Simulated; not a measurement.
# SiC/AlN/NbC: a contact from a semiconductor to a metal, part 5 of 5

Wanted: barrier heights, local density of states and T(E) for SiC/AlN/NbC. The semiconductor is SiC zinc blende(111), undoped, with its far face capped by hydrogen, and the metal is NbC rock salt(111), with AlN zinc blende(111) between them (whole bilayers). After relaxation the nearest pair at the metal is Nb–Al at 3.16 Å, at a slant. The common net has a side of 3.104 Å, which strains the semiconductor by +0.2 %, the layer between by -0.2 % and the metal by -2.5 %, against typed lattice constants near PBE's. The first steps treat the bulk crystals alone.

PBE DFT, plane waves, PAW files (the session's first sound run).

So far, transmission at the Fermi level (a spin, zone mean): step 5 (T(E) from the semiconductor into the metal, atomic planes …) 0.00293; step 6 (34 atoms, atomic planes in the barrier 6, gap between the …) 0.00129. Also channels of the lower lead: step 5 0.0278.

## 9. The first cell with another functional

This step: LDA DFT, plane waves, PAW files; ballistic transmission by layer matching between semi-infinite leads.

System of this step: SiC/AlN/NbC. The cell holds 32 atoms: 13 C, 7 Si, 2 N, 2 Al, 7 Nb and 1 H. Its edges and angles: a = 3.104 Å, b = 3.104 Å, c = 54.278 Å, α = 90.0°, β = 90.0°, γ = 120.0°. Regions: left electrode, 14 atoms (7 C and 7 Si); barrier, 4 atoms (2 N and 2 Al); right electrode, 13 atoms (7 Nb and 6 C). Vacuum lies along c.

The first cell is run again with another functional of like gap, which tests the alignment more than the gap.

Input file input.yaml:

```yaml
crystal:
  lattice:
    - [3.104, 0.0, 0.0]
    - [-1.552, 2.6881428533, 0.0]
    - [0.0, 0.0, 54.2782566043]
  atoms:
    - { symbol: C, position: [0.66666667, 0.33333333, 0.1492310274] }
    - { symbol: Si, position: [0.0, 0.0, 0.1608489562] }
    - { symbol: C, position: [0.0, 0.0, 0.1957964] }
    - { symbol: Si, position: [0.33333333, 0.66666667, 0.2074143288] }
    - { symbol: C, position: [0.33333333, 0.66666667, 0.2423617725] }
    - { symbol: Si, position: [0.66666667, 0.33333333, 0.2539797013] }
    - { symbol: C, position: [0.66666667, 0.33333333, 0.2889271451] }
    - { symbol: Si, position: [0.0, 0.0, 0.3005450739] }
    - { symbol: C, position: [0.0, 0.0, 0.3354925177] }
    - { symbol: Si, position: [0.33333333, 0.66666667, 0.3471104465] }
    - { symbol: C, position: [0.33333333, 0.66666667, 0.3820578902] }
    - { symbol: Si, position: [0.66666667, 0.33333333, 0.393675819] }
    - { symbol: C, position: [0.66666667, 0.33333333, 0.4288516944] }
    - { symbol: Si, position: [0.0, 0.0, 0.4398700007] }
    - { symbol: "N", position: [0.0, 0.0, 0.4730076054] }
    - { symbol: Al, position: [0.33333333, 0.66666667, 0.4859036936] }
    - { symbol: "N", position: [0.33333333, 0.66666667, 0.5200508774] }
    - { symbol: Al, position: [0.66666667, 0.33333333, 0.5339168761] }
    - { symbol: Nb, position: [0.0, 0.0, 0.5818868771] }
    - { symbol: C, position: [0.33333333, 0.66666667, 0.6039329782] }
    - { symbol: Nb, position: [0.66666667, 0.33333333, 0.6288113417] }
    - { symbol: C, position: [0.0, 0.0, 0.653033699] }
    - { symbol: Nb, position: [0.33333333, 0.66666667, 0.6772560563] }
    - { symbol: C, position: [0.66666667, 0.33333333, 0.7014784136] }
    - { symbol: Nb, position: [0.0, 0.0, 0.7257007709] }
    - { symbol: C, position: [0.33333333, 0.66666667, 0.7499231281] }
    - { symbol: Nb, position: [0.66666667, 0.33333333, 0.7741454854] }
    - { symbol: C, position: [0.0, 0.0, 0.7983678427] }
    - { symbol: Nb, position: [0.33333333, 0.66666667, 0.8225902] }
    - { symbol: C, position: [0.66666667, 0.33333333, 0.8468125573] }
    - { symbol: Nb, position: [0.0, 0.0, 0.8710349146] }
    - { symbol: H, position: [0.66666667, 0.33333333, 0.1289650854] }
kpoints:
  mp_grid: { grid: [12, 12, 1] }
scf:
  occupations: { method: fermi_dirac, width: 0.1 }
  max_iter: 150
hamiltonian:
  xc: lda
efield:
  axis: 3
  dipole_correction: true
output:
  transmission:
    kmesh: [18, 18]
    e_range: [-2.5, 2.5]
    de: 0.05
    leads: [[5, 7], [24, 26]]
  dos: { projected: true, e_range: [-6, 5], de: 0.05 }
  write_potential: true
  write_density: true
  volumetric_format: npy
```

The run is started by

```console
> dft run input.yaml --threads 4 --pin off --max-ram 16384MiB --backend cpu --events-out ev --progress --plain --runs-dir out
```

Numbers of over 12 decimals in the logs are rounded to 6 here.

What it wrote:

```text
[...]
Crystal: 32 atoms, lattice volume = 452.898 Å³
Basis set: ecut = 420 eV, 8809 PW (Γ)
Bands: 126, of which v1, the nominal top of the filled ones, is band 94 counted from 1 (93 counted from 0)
Symmetry: 6 space group operations
[...]
k-points: 19 of 144 (time reversal used)
[...]
SCF iter   1: F=—  HF=-40322.280234 eV  |F-HF|=—  |Δ(HF+E_count)|=         —  Δρ=9.45e-3  dr2=6.59e0  ethr=1.77e-3  p=-0.082 e·Å  D=-3.28e-2 V/Å  ΔV_dip=1.78 eV  dr2_dipole=2.83e-1  V_vac-E_F(+/−)=4.98/3.19 eV  ⟨swp⟩=9.6  Hψ=12301  notcnv=0  defer=89
[...]
SCF iter  17: F=-40322.022609 eV  HF=-40322.022609 eV  |F-HF|=7.77e-8  |Δ(HF+E_count)|=   4.91e-8  Δρ=1.35e-6  dr2=6.32e-8  ethr=5.32e-11  p=-0.088 e·Å  D=-3.50e-2 V/Å  ΔV_dip=1.90 eV  dr2_dipole=2.09e-8  V_vac-E_F(+/−)=4.85/2.97 eV  ⟨swp⟩=19.5  Hψ=10692  notcnv=0
[...]
SCF 1 converged in 17 iterations: F = -40322.022609 eV  dr2 = 6.32e-8
[...]
transmission: 174 of 1739 steps passed
transmission: 350 of 1739 steps passed
[...]
transmission: 1739 of 1739 steps passed
[...]
SCF converged after 17 iterations
Free energy (F): -40322.022609 eV
[...]
Internal energy: -40321.787268 eV  (E = F + TS)
E sigma→0 (E₀):  -40321.904939 eV
Entropy (-TS):   -0.235341 eV (-7.354 meV/atom)
Fermi energy:    9.606341 eV
Dipole field:    D = -0.035101 V/Å  (p = -0.087854 e·Å, saw-weighted, corrected)
Work function:   Φ+ = 4.8537 eV (in doubt: plateau slope 9.8e-2 eV/Å)   Φ− = 2.9631 eV
[...]
--- Band table (eV; the first three rows and the last of 19) ---
  k-point 0: bands = [... 90 lower, 8.5560, 8.5560, 9.1274, 9.1821, 9.1821, 9.5670, 9.5670, 9.6726, ... 28 higher]
  k-point 1: bands = [... 90 lower, 8.3374, 8.7559, 8.8218, 9.0660, 9.2176, 9.3750, 9.7388, 9.7940, ... 28 higher]
  k-point 2: bands = [... 90 lower, 8.1558, 8.5911, 8.8649, 9.1781, 9.2172, 9.6087, 9.6417, 10.0442, ... 28 higher]
  k-point 18: bands = [... 90 lower, 8.9763, 9.1724, 10.4181, 10.5813, 10.6350, 10.6434, 10.8579, 11.1758, ... 28 higher]
--- Transmission ---
  basis      : 73 plane waves across, 47 finite elements along
  points     : 37, standing for a mesh of 18 x 18
[...]
channels       : 2.777778e-2 a spin
[...]
slowest decay  : 0.0814 /Å at (0.4444, 0.0556)
[...]
channels       : 1.129630e0 a spin
[...]
slowest decay  : 0.1086 /Å at (0.3333, 0.2778)
  junction   : crystal 0 to crystal 1, 16.95 to 39.26 Å
    transmission   : 2.543939e-3 a spin
[...]
```

Elapsed: 2.3 min, on 4 threads of Arm Neoverse V2, shared host; peak memory 2.2 GiB.

This step gave:

```yaml
free_energy: -40322.0226 eV
fermi_energy: 9.606 eV
transmission_at_the_fermi_level_a_spin_zone_mean: 0.002544
potential_step_in_the_lower_lead: 99.2 meV
potential_step_in_the_upper_lead: 16.9 meV
```

One spin. Transmission, zone mean against energy, zero at the Fermi level:

energy (eV), transmission, zone mean and a bar:
```
   -2.400      0.003 #
   -2.200      0.003 #
   -2.000      0.004 #
   -1.800      0.020 #####
   -1.600      0.004 #
   -1.400      0.000 
   -1.200      0.000 
   -1.000      0.000 
   -0.800      0.000 
   -0.600      0.000 
   -0.400      0.000 
   -0.200      0.000 
    0.000      0.003 #
    0.200      0.026 ######
    0.400      0.091 #####################
    0.600      0.057 #############
    0.800      0.028 ######
    1.000      0.023 #####
    1.200      0.021 #####
    1.400      0.029 #######
    1.600      0.042 ##########
    1.800      0.075 #################
    2.000      0.087 ####################
    2.050      0.100 #######################
    2.200      0.072 ################
    2.400      0.125 #############################
    2.450      0.131 ##############################
```

One spin. The open channels, zone mean by energy, zero at the Fermi level:

| energy (eV) | lower lead | upper lead |
| --- | --- | --- |
| -2.50 | 1.05 | 0.704 |
| -2.35 | 0.824 | 0.574 |
| -2.25 | 0.75 | 0.426 |
| -2.10 | 0.583 | 0.444 |
| -1.95 | 0.435 | 0.315 |
| -1.80 | 0.306 | 0.370 |
| -1.70 | 0.269 | 0.312 |
| -1.55 | 0.102 | 0.404 |
| -1.40 | 0 | 0.506 |
| -1.30 | 0 | 0.599 |
| -1.15 | 0 | 0.676 |
| -1.00 | 0 | 0.787 |
| -0.90 | 0 | 0.880 |
| -0.75 | 0 | 0.917 |
| -0.60 | 0 | 0.892 |
| -0.45 | 0 | 1.08 |
| -0.35 | 0 | 1.08 |
| -0.20 | 0 | 1.12 |
| -0.05 | 0.00926 | 1.09 |
| 0.00 | 0.0278 | 1.13 |
| 0.05 | 0.0278 | 1.17 |
| 0.20 | 0.0648 | 1.31 |
| 0.35 | 0.120 | 1.37 |
| 0.45 | 0.120 | 1.40 |
| 0.60 | 0.176 | 1.38 |
| 0.75 | 0.176 | 1.43 |
| 0.90 | 0.231 | 1.56 |
| 1.00 | 0.306 | 1.75 |
| 1.15 | 0.306 | 1.69 |
| 1.30 | 0.343 | 1.71 |
| 1.40 | 0.361 | 1.60 |
| 1.55 | 0.472 | 1.75 |
| 1.70 | 0.528 | 1.84 |
| 1.80 | 0.565 | 1.97 |
| 1.95 | 0.602 | 2.15 |
| 2.10 | 0.639 | 2.04 |
| 2.25 | 0.713 | 1.76 |
| 2.35 | 0.806 | 1.65 |
| 2.50 | 0.898 | 1.56 |

Transmission over k1 and k2. At 0.0000 eV from the Fermi level.

Ten even steps from '_' (0.000) to '@' (0.133):
```
__++______________++________________
____________________________________
____________________________________
____________________________________
____________________________________
____________________________________
____________________________________
____________________________________
@@++______________________________++
____________________________________
____________________________________
____________________________________
____________________________________
____________________________________
____________________________________
____________________________________
__________________++______________++
@@________________@@________________
```
Columns: k1 (b1) from -0.5 to 0.444; rows upwards: k2 (b2) from -0.5 to 0.444.

Projected DOS an atom over height of the atomic layer and energy from the Fermi level. Layers: H C Si C Si C Si C Si C Si C Si C Si N Al N Al Nb C Nb C Nb C Nb C Nb C Nb C Nb; projections on atoms miss part of the total, and the computed bands can run out at the top of the range; a column is the mean of 2 neighbouring layers, the last of those left over.

Ten even steps from '0' (0.00 states/eV) to '9' (1.71 states/eV), each cell a mean:
```
0110000002100001
0111111112111112
1111112212221122
1122221112578765
0000111113544454
0000000004555555
0000000103444447
0000000002223323
0000000002233223
0000000004122213
0000000002121215
0000000002111115
0000000004111113
1000000015211111
1112110000000000
2333221020011111
1332332131222223
1323233223533346
2333333443999996
1222232332666664
1222222321222232
2112222321222221
```
Columns: height of the atomic layer (Å) from 7.55 to 46.6 (not evenly spaced); rows upwards: energy from the Fermi level (eV) from -6 to 5.

The semiconductor's channels close between -1.45 and -0.10 eV. In the worse lead the potential repeats within 99 meV, which the program flags as too much for a lead, so a field runs through the lead, as a polar stacking gives, or the lead is short. At one or more of this run's solves the program warned of density in the dipole ramp over its bound, where dipole, forces and levels can be off.

## 10. A check of the settings

This step: PBE DFT, plane waves, PAW files; ballistic transmission by layer matching between semi-infinite leads; changed: scf.n_extra_bands = 0, scf.occupations = {"method": "fermi_dirac", "width": 0.3}.

This run repeats an earlier one, its twin (the mis run, 4 atomic planes between the electrodes), with two settings changed (scf.occupations.width, scf.n_extra_bands; files written aside). The setting was drawn as a possible misstep, on purpose. Where the input is shown as a difference, that is against the step before, not the twin.

input.yaml: that of step 9 with these lines changed.

```diff
@@ -41,6 +41,7 @@
 scf:
-  occupations: { method: fermi_dirac, width: 0.1 }
+  occupations: { method: fermi_dirac, width: 0.3 }
   max_iter: 150
+  n_extra_bands: 0
 hamiltonian:
-  xc: lda
+  xc: pbe
 efield:
```

What it wrote:

```text
Error: inconsistent input (scf.n_extra_bands, scf.occupations.method): n_bands = 94 leaves no empty band above the 94 bands per channel that the deck's 188 electrons occupy, and the occupations search for the Fermi level (a smearing at a finite width, or tetrahedra): a level found among occupied bands alone can fill a metal as an insulator; raise scf.n_extra_bands until at least 95 bands are solved (omitted, it auto-derives to 136) (see scf.n_extra_bands in the input reference)
```

It took 0.05 s on 4 threads; peak memory 0.08 GiB.

The program refused the input before any cycle.

The program's message: “Error: inconsistent input (scf.n_extra_bands, scf.occupations.method): n_bands = 94 leaves no empty band above the 94 bands per channel that the deck's 188 electrons occupy, and the occupations search …”

The change that led to it: scf.n_extra_bands = 0 and scf.occupations = {"method": "fermi_dirac", "width": 0.3}.

## 11. Summary of results

| Property | Result |
| --- | --- |
| valence edge of the semiconductor lead against the Fermi level, 4 planes | -1.50 eV |
| conduction edge of the semiconductor lead against the Fermi level, 4 planes | -0.10 eV |
| valence edge of the semiconductor lead against the Fermi level, 6 planes | -1.55 eV |
| conduction edge of the semiconductor lead against the Fermi level, 6 planes | -0.10 eV |
| valence edge of the semiconductor lead against the Fermi level, 8 planes | -1.55 eV |
| conduction edge of the semiconductor lead against the Fermi level, 8 planes | -0.10 eV |
| valence edge of the semiconductor lead against the Fermi level, LDA | -1.45 eV |
| conduction edge of the semiconductor lead against the Fermi level, LDA | -0.10 eV |

In words: The metal's Fermi level lies at the conduction edge of the semiconductor (edges at -1.50 and -0.10 eV), so no Schottky barrier is left for electrons in the semiconductor, and the layer between limits the current. The edges are read from the typed mesh and energy grid, to 0.05 eV at best; the semiconductor's potential still steps by 100 meV a period, so they depend on where the lead is cut. Adding 4 atomic planes to the layer under the metal moves the conduction edge by +0.00 eV, about one grid step or less. LDA moves the edges to -1.45 and -0.10 eV, 1.35 eV apart on the grid against 1.40 eV. The semiconductor is undoped and only a few nanometres thick, with its far face capped by hydrogen. A semilocal functional narrows gaps, and the two barriers add up to the gap, so their sum is too small. No spin-orbit coupling, phonons, disorder or image charges enter; the interfaces are ordered, one cell wide and lattice-matched by strain. Semilocal gaps are too small, which can bring a band edge of the barrier nearer to the Fermi level than it is.

[Logs are printed without paths, hosts, clocks, repeated set-up lines and the standing remarks that a program may print on its own settings, such as how far it seeks lower states.]

[Hosts, paths, dates, database ids (printed as entryN), source tags and the programs' standing remarks are cut or masked in the printed files.]
